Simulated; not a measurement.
# Stack of 1T-CaCl2 under 1T-PtTe2, upper layer turned by 180° in a perpendicular field

Aim: how the stack of 1T-CaCl2 under 1T-PtTe2, upper layer turned by 180° screens a field along its normal, and what the field does to its bands. A positive field points along +c.

Main program and level: unnamed code; plane-wave DFT, PBE-D3(BJ), built-in PAW.

Report form: the programs' logs are mostly left out.

**1. Starting point**

The cell holds 6 atoms: 2 Cl, 1 Ca, 2 Te and 1 Pt. Cell: a = 3.891 Å, b = 3.891 Å, c = 48.796 Å, α = 90.0°, β = 90.0°, γ = 120.0°. Regions: layer 1: 1T-CaCl2, 3 atoms (2 Cl and 1 Ca); layer 2: 1T-PtTe2, 3 atoms (2 Te and 1 Pt). Vacuum lies along c.

Structure file:

```cif
data_structure
_symmetry_space_group_name_H-M 'P 1'
_symmetry_Int_Tables_number 1
_cell_length_a 3.8912
_cell_length_b 3.8912
_cell_length_c 48.7956
_cell_angle_alpha 90.000
_cell_angle_beta 90.000
_cell_angle_gamma 120.000
_cell_volume 639.86
loop_
_atom_site_label
_atom_site_type_symbol
_atom_site_fract_x
_atom_site_fract_y
_atom_site_fract_z
_atom_site_occupancy
Cl1 Cl 0.66667 0.33333 0.40885 1
Ca2 Ca 0.00000 0.00000 0.44212 1
Cl3 Cl 0.33333 0.66667 0.47540 1
Te4 Te 0.66667 0.33333 0.54098 1
Pt5 Pt 0.33333 0.66667 0.56606 1
Te6 Te 0.00000 0.00000 0.59115 1
```

**2. Relaxation**

The starting cell is a guess, so the in-plane lattice and the atoms are relaxed first, with the slab cut off from its images along the normal.

Contents of input.yaml:

```yaml
crystal:
  lattice:
    - [3.891226, 0.0, 0.0]
    - [-1.945613, 3.3699005679, 0.0]
    - [0.0, 0.0, 48.7956409395]
  atoms:
    - { symbol: Cl, position: [0.6666666667, 0.3333333333, 0.4088479958] }
    - { symbol: Ca, position: [0.0, 0.0, 0.4421226295] }
    - { symbol: Cl, position: [0.3333333333, 0.6666666667, 0.4753972633] }
    - { symbol: Te, position: [0.6666666667, 0.3333333333, 0.5409768917] }
    - { symbol: Pt, position: [0.3333333333, 0.6666666667, 0.5660644479] }
    - { symbol: Te, position: [0.0, 0.0, 0.5911520042] }
  periodic: [true, true, false]
kpoints:
  mp_grid: { grid: [12, 12, 1] }
hamiltonian:
  xc: pbe
  dispersion: d3bj
scf:
  occupations: { method: fermi_dirac, width: 0.05 }
  convergence: { dr2_threshold: 1.0e-09 }
relax:
  f_tol: 0.004
  max_steps: 90
  cell: {}
output:
  write_potential: true
  write_density: true
  volumetric_format: npy
```

Command:

```
dft run input.yaml --threads 2 --pin off --max-ram 3072MiB --backend cpu --events-out ev --progress --plain --runs-dir out
```

Wall time 4.3 min (2 threads of Intel Xeon at 2.70GHz, shared host); peak memory 1.1 GiB; 8.4 min of CPU time.

Relaxation path:

```csv
step,energy less that of the first step (eV),largest force component (eV/Å),volume (Å³)
1,0.0000,3.1913,639.86
2,-0.7348,0.5176,649.29
3,-0.8165,0.1945,669.29
4,-0.8261,0.0633,672.88
5,-0.8282,0.0123,677.46
6,-0.8282,0.0094,677.58
7,-0.8282,0.0007,677.61
8*,-0.8293,0.0007,677.61
```

Relaxation steps marked * repeat the geometry before them on a plane-wave basis chosen anew for their cell, so energy and pressure can jump there.

The run keeps the 6 symmetry operations that it works with, so distortions that break them were not tested.

```csv
cell as run,before,after,change
a (Å),3.891,4.004,+2.9 %
b (Å),3.891,4.004,+2.9 %
```

The atoms that moved most (Å, along periodic axes as changes of fractional coordinates times the final cell, across vacuum about the mean position):

```csv
atom,dx,dy,dz,length
Cl1,0.000,0.000,0.206,0.206
Te4,0.000,0.000,-0.193,0.193
Cl3,0.000,0.000,-0.151,0.151
Te6,0.000,0.000,0.137,0.137
Ca2,0.000,0.000,0.033,0.033
Pt5,0.000,0.000,-0.031,0.031
```

Final coordinates:

```xyz
6
Lattice="4.0044 0.0000 0.0000 -2.0022 3.4679 0.0000 0.0000 0.0000 48.7956" Properties=species:S:1:pos:R:3
Cl    2.0022    1.1560   20.1558
Ca    0.0000    0.0000   21.6063
Cl    0.0000    2.3119   23.0461
Te    2.0022    1.1560   26.2042
Pt    0.0000    2.3119   27.5903
Te    0.0000    0.0000   28.9826
```

The lattice constant a goes from 3.891 to 4.004 Å.

**3. Atoms held, field 0, start network**

A sawtooth potential applies the field, turning back in the middle of the vacuum. With the dipole correction the typed value is the field outside the slab. The induced dipole is small, so the SCF threshold is tight.

The cell differs from the one that the last finished run ended in (c 48.796 → 26.827 Å).

Contents of input.yaml:

```yaml
crystal:
  lattice:
    - [4.0043825747, 0.0, 0.0]
    - [-2.0021912874, 3.4678970362, 0.0]
    - [0.0, 0.0, 26.8268003949]
  atoms:
    - { symbol: Cl, position: [0.6666666667, 0.3333333333, 0.3354854052] }
    - { symbol: Ca, position: [0.0, 0.0, 0.3895546445] }
    - { symbol: Cl, position: [0.3333333333, 0.6666666667, 0.4432246144] }
    - { symbol: Te, position: [0.6666666667, 0.3333333333, 0.5609466517] }
    - { symbol: Pt, position: [0.3333333333, 0.6666666667, 0.6126146288] }
    - { symbol: Te, position: [0.0, 0.0, 0.6645145948] }
kpoints:
  mp_grid: { grid: [12, 12, 1] }
  band_path:
    path: [[0, 0, 0], [0.5, 0, 0], [0.33333333, 0.33333333, 0], [0, 0, 0]]
    npoints: 16
hamiltonian:
  xc: pbe
  dispersion: d3bj
scf:
  occupations: { method: fermi_dirac, width: 0.02585 }
  convergence: { dr2_threshold: 1.0e-10 }
efield:
  axis: 3
  dipole_correction: true
  ramp_position: 0.97
  ramp_width: 0.06
  amplitude: 0
output:
  dos: { projected: true, e_range: [-6, 5] }
  write_potential: true
  write_density: true
  volumetric_format: npy
  elf: true
```

Run time: 37 s. Hardware: 2 threads; peak memory 0.91 GiB.

This step gave:

```
dipole along the normal            : -0.009290 e·Å
gap along the path                 : 0.7671 eV
smallest direct gap along the path : 1.098 eV
step between the vacuum levels     : 0.1211 eV
ionisation energy, upper face      : 4.759 eV
electron affinity, upper face      : 3.992 eV
ionisation energy, lower face      : 4.638 eV
gap, the smaller of path and mesh  : 0.7671 eV
```

Running mean over a fixed 2.5 Å (it still follows the layers) of the planar mean; the ramp of the sawtooth is left out. The electron's electrostatic potential energy less the Fermi level by z:

```csv
z (Å),electron's electrostatic potential energy less the Fermi level (eV)
3.5,4.27
4.0,4.27
4.5,4.27
5.0,4.27
5.5,4.26
6.0,4.25
6.5,4.20
7.0,3.92
7.5,2.73
8.0,0.771
8.5,-1.06
9.0,-3.15
9.5,-5.47
10.0,-6.33
10.5,-6.33
11.0,-6.33
11.5,-5.13
12.0,-2.76
12.5,-0.939
13.0,0.335
13.5,1.05
14.0,1.14
14.5,-0.340
15.0,-2.92
15.5,-5.37
16.0,-6.67
16.5,-7.10
17.0,-6.41
17.5,-4.81
18.0,-2.17
18.5,0.294
19.0,1.67
19.5,2.58
20.0,3.75
20.5,4.22
21.0,4.34
21.5,4.37
22.0,4.38
22.5,4.39
23.0,4.39
23.5,4.39
```

The density of states has structure finer than the step of the table below, so its rows give means over 0.25 eV, whole bins alone (the curve runs from -6 to 2.38 eV). Peaks (eV: height): -5.390: 45.4, -5.310: 33.7, -5.260: 17.5, -5.010: 37.3, -4.840: 26.9, -4.400: 15.8, -4.130: 25.7.

The density of states by energy, zero at the Fermi level of the run, which the smearing sets inside the gap; means over each step:

```csv
energy (eV),density of states (states/eV a cell)
-5.75,7.07
-5.50,10.0
-5.25,12.5
-5.00,11.0
-4.75,13.9
-4.50,11.1
-4.25,8.20
-4.00,9.09
-3.75,3.39
-3.50,1.45
-3.25,5.33
-3.00,2.81
-2.75,1.94
-2.50,1.23
-2.25,3.30
-2.00,3.17
-1.75,2.95
-1.50,2.31
-1.25,2.02
-1.00,2.17
-0.75,2.05
-0.50,1.76
-0.25,0.00939
0.00,0
0.25,8.4e-4
0.50,2.39
0.75,3.16
1.00,2.34
1.25,4.27
1.50,2.74
1.75,1.99
2.00,2.33
2.25,3.16
```

Projected DOS per atom over height of the atomic layer and energy from the Fermi level. Layers: Cl Ca Cl Te Pt Te from below.

Values in states/eV, 22 rows by 6 columns, each cell a mean:
```
0.02 0.02 0.02 0.01 0.01 0.01
0.01 0.01 0.01 0.32 0.19 0.32
0.00 0.00 0.00 1.22 0.78 1.25
0.00 0.01 0.01 0.98 0.68 1.00
0.00 0.01 0.01 1.17 0.85 1.16
0.00 0.00 0.00 0.04 0.04 0.05
0.00 0.00 0.00 0.00 0.00 0.00
0.00 0.00 0.01 0.69 0.06 0.66
0.00 0.01 0.01 0.87 0.23 0.90
0.00 0.00 0.01 0.76 0.43 0.79
0.00 0.00 0.01 0.92 0.65 0.93
0.00 0.00 0.02 1.27 1.02 1.29
0.00 0.00 0.01 0.54 0.67 0.55
0.00 0.00 0.02 0.53 0.96 0.54
0.00 0.00 0.02 0.40 3.78 0.41
0.00 0.00 0.01 0.12 1.48 0.11
0.76 0.00 0.92 0.71 3.82 0.55
3.49 0.03 2.50 0.67 2.58 0.93
4.97 0.05 4.49 0.38 1.09 0.56
2.15 0.06 2.06 1.16 3.10 1.05
2.50 0.21 3.00 0.92 2.64 0.95
1.23 0.30 1.96 0.66 0.85 0.42
```
Columns: height of the atomic layer (Å) from 9 to 17.8 (not evenly spaced); rows upwards: energy from the Fermi level (eV) from -5.96 to 2.32.

Electronic bands along the path, in eV, zero at the Fermi level of the run, which the smearing sets inside the gap:

```csv
point,band 34,band 35,band 36,band 37,band 38,band 39,band 40,band 41
Γ,-2.26,-0.94,-0.37,-0.37,1.98,1.98,2.44,2.55
halfway,-3.09,-1.61,-1.10,-0.83,0.48,1.61,2.06,3.14
M,-3.27,-2.94,-2.44,-2.01,1.32,1.70,1.70,2.77
halfway,-3.35,-3.15,-1.98,-1.96,0.82,1.15,2.11,3.30
K,-3.46,-2.82,-2.04,-2.04,0.68,0.69,2.87,2.98
halfway,-3.21,-1.72,-1.70,-0.70,0.67,0.99,2.33,2.63
Γ,-2.26,-0.94,-0.37,-0.37,1.98,1.98,2.44,2.55
```

ELF in the ca plane at fractional y = 0.000, with atoms of Ca and Te within 0.2 Å of it. It is the smooth field of the valence electrons, not physical close to the nuclei.

Ten even steps from '0' (0.00) to '9' (0.85), each cell a mean:
```
00000499997100000000000134300168986310000000
00000169983000000001111135533579975210000000
02343113321243100134433235665678753100000000
24677510014676200356665333455554310000000000
35788841037887300477676433332211000000000000
36788851037887400477676433322100000000000000
25788730025886300366665433344432100000000000
13565311101464100245554334566677531000000000
00121037751021000012222235555679874200000000
00000289995000000000000135421369986310000000
00000599997100000000000134300158996410000000
```
Columns run along c (16.0 Å, from fractional 0.29 to 0.88 of the cell), rows up along a (4.0 Å). Atoms in or near the plane, at fractional coordinates: Ca at (0.39, 0.00), Te at (0.66, 0.00).

Electrostatic potential energy in the ca plane at fractional y = 0.000, with atoms of Ca and Te within 0.2 Å of it. With pseudopotentials it is smooth inside the atoms' cores, unlike the true potential.

Ten even steps from '0' (-25 eV) to '9' (6 eV), each cell a mean:
```
99999999987400002789999999999984499936999999
99999999998620015789999999999986246337999999
99999999998765467899999999889988643478999999
99999999998887788899999998788888888899999999
99999999988888888889999987677777899999999999
99999999988888888889999987667777899999999999
99999999998888888889999987777778888999999999
99999999998876678899999998888888766789999999
99999999998752146889999999999987423258999999
99999999987500004789999999999985289627999999
99999999987400002689999999999983599936999999
```
Columns run along c (16.0 Å, from fractional 0.20 to 0.80 of the cell; values clipped at the 3rd and 97th percentile), rows up along a (4.0 Å). Atoms in or near the plane, at fractional coordinates: Ca at (0.39, 0.00), Te at (0.66, 0.00).

Valence density in the ca plane at fractional y = 0.000, with atoms of Ca and Te within 0.2 Å of it. It is the smooth field of the valence electrons, not physical close to the nuclei.

Ten steps, logarithmic in the rise over the least value, from '0' (0.00 × 1e0 e/Å³) to '9' (8.03 × 1e0 e/Å³), each cell a mean:
```
00000000000000000000026898620000000000012359
00000000000000000000114676411000000011112346
00000000000000000001112333211100001122222334
00000000000000000012222111222210011223333333
00000000000000000012322111223211012233444332
00000000000000000012332111233211012334444332
00000000000000000012222111222210011233333332
00000000000000000011221222122110001122223333
00000000000000000000113555311000000111122345
00000000000000000000025787520000000001112358
00000000000000000000026898620000000000012369
```
Columns run along c (16.0 Å, from fractional 0.06 to 0.66 of the cell), rows up along a (4.0 Å). Atoms in or near the plane, at fractional coordinates: Ca at (0.39, 0.00).

The gap is 0.77 eV, with the valence edge 4.76 eV and the conduction edge 3.99 eV under the upper vacuum level. Spin-orbit coupling, left out in this run, matters for the bands of elements this heavy.

**4. Single point, field 0.1 V/Å**

Edit input.yaml of step 3 so:

```diff
@@ -26,7 +26,6 @@
   dipole_correction: true
-  ramp_position: 0.97
-  ramp_width: 0.06
-  amplitude: 0
+  ramp_position: 0.9657
+  ramp_width: 0.082
+  amplitude: 0.1
 output:
-  dos: { projected: true, e_range: [-6, 5] }
   write_potential: true
@@ -34,2 +33 @@
   volumetric_format: npy
-  elf: true
```

It took 35 s on 2 threads; peak memory 0.81 GiB; 69 s of CPU time.

The dipole is 0.0606 e·Å, 0.0699 e·Å from its value without field, and the gap 0.767 eV.

**5. Atoms held, field -0.1 V/Å**

Edit input.yaml of step 4 so:

```diff
@@ -28,3 +28,3 @@
   ramp_width: 0.082
-  amplitude: 0.1
+  amplitude: -0.1
 output:
```

Elapsed: 38 s, on 2 threads; peak memory 0.8 GiB.

The dipole is -0.0793 e·Å, -0.0700 e·Å from its value without field, and the gap 0.767 eV.

**6. Response, atoms held**

This step: plane-wave DFT, PBE-D3(BJ), built-in PAW; response to a field along the normal, atoms held.

The dipoles give the slope, and the difference of two potentials shows where the field is screened.

This step gave:

| Quantity | Value |
| --- | --- |
| equivalent conductor thickness p/(ε₀AE) | 9.115 Å |
| distance between the outer atoms | 8.827 Å |

Dipole of the cell against applied field:

```csv
applied field (V/Å),dipole of the cell (e·Å)
-0.1000,-0.0793
0.0000,-0.00929
0.1000,0.0606
```

Local field over the applied field, running mean. From the potentials at -0.1 and 0.1 V/Å; running mean over 2.8 Å. The local field over applied field by z:

```csv
z (Å),local field over applied field
4.5,1.000
5.0,0.998
5.5,0.995
6.0,0.982
6.5,0.946
7.0,0.866
7.5,0.742
8.0,0.604
8.5,0.477
9.0,0.377
9.5,0.311
10.0,0.281
10.5,0.274
11.0,0.282
11.5,0.308
12.0,0.346
12.5,0.377
13.0,0.386
13.5,0.370
14.0,0.320
14.5,0.232
15.0,0.132
15.5,0.0564
16.0,0.0182
16.5,0.00776
17.0,0.0229
17.5,0.0662
18.0,0.155
18.5,0.286
19.0,0.442
19.5,0.601
20.0,0.750
20.5,0.867
21.0,0.939
21.5,0.974
22.0,0.989
22.5,0.996
```

Electrons, planar mean, per unit field. The induced electron density by z:

z (Å), induced electron density (e/Å³ per V/Å) and a bar from the least value:
```
      4.5    0.00000 ###############
      5.0    0.00000 ###############
      5.5    0.00002 ###############
      6.0    0.00006 ###############
      6.5    0.00019 ################
      7.0    0.00060 ##################
      7.5    0.00165 #######################
      8.0    0.00319 ##############################
      8.5    0.00246 ###########################
      9.0    0.00056 #################
      9.5   -0.00061 ############
     10.0   -0.00094 ##########
     10.5    0.00014 ################
     11.0    0.00105 ####################
     11.5    0.00036 #################
     12.0   -0.00078 ###########
     12.5   -0.00222 ####
     13.0   -0.00122 #########
     13.5    0.00132 #####################
     14.0    0.00254 ###########################
     14.5    0.00147 ######################
     15.0    0.00094 ###################
     15.5    0.00021 ################
     16.0    0.00003 ###############
     16.5   -0.00003 ###############
     17.0   -0.00001 ###############
     17.5   -0.00035 #############
     18.0   -0.00101 ##########
     18.5   -0.00160 #######
     19.0   -0.00311 
     19.5   -0.00252 ###
     20.0   -0.00136 ########
     20.5   -0.00063 ############
     21.0   -0.00027 ##############
     21.5   -0.00011 ##############
     22.0   -0.00004 ###############
     22.5   -0.00002 ###############
```

The smaller of the gaps on the path and on the k-mesh, counted as 0 under 0.03 eV. The gap stays at 0.767 eV for applied field from -0.1 to 0.1 V/Å.

By hand: between -0.1 and 0.1 V/Å the dipole changes by 0.1399 e·Å, a slope of 0.6995 e·Å²/V. A perfect conductor of thickness t has p = ε₀AEt, so t = 180.95 × 0.6995 / 13.887 = 9.12 Å (e/ε₀ = 180.95 V·Å, A in Å²).

The induced dipole is that of a conductor 9.12 Å thick.

**7. Summary of results**

```yaml
gap_without_field: 0.767 eV
ionisation_energy_upper_face: 4.76 eV
electron_affinity_upper_face: 3.99 eV
step_between_the_vacuum_levels: 0.121 eV
equivalent_conductor_thickness_atoms_held: 9.12 Å
```

What this shows: The induced dipole equals that of a perfect conductor 9.12 Å thick, while the outer atoms lie 8.83 Å apart; an out-of-plane ε follows only once a thickness t is chosen, by 1 − 1/ε = 9.12 Å / t. The two faces differ: the vacuum level above lies 0.12 eV higher than the one below. The gap stays within 0.01 eV of 0.77 eV over the fields run, up to 0.1 V/Å in size. Semilocal functionals give gaps that are too small, and excitons are not included. Spin-orbit coupling is left out, which matters for the bands of elements this heavy.

[Logs are printed without paths, hosts, clocks, repeated set-up lines and the standing remarks that a program may print on its own settings, such as how far it seeks lower states.]

[Hosts, paths, dates, database ids (printed as entryN), source tags and the programs' standing remarks are cut or masked in the printed files.]

[Maps of the electrostatic potential energy from the program leave out the sawtooth potential of an applied field or a dipole correction, so their vacuum need not be flat; planar profiles and work functions include it.]
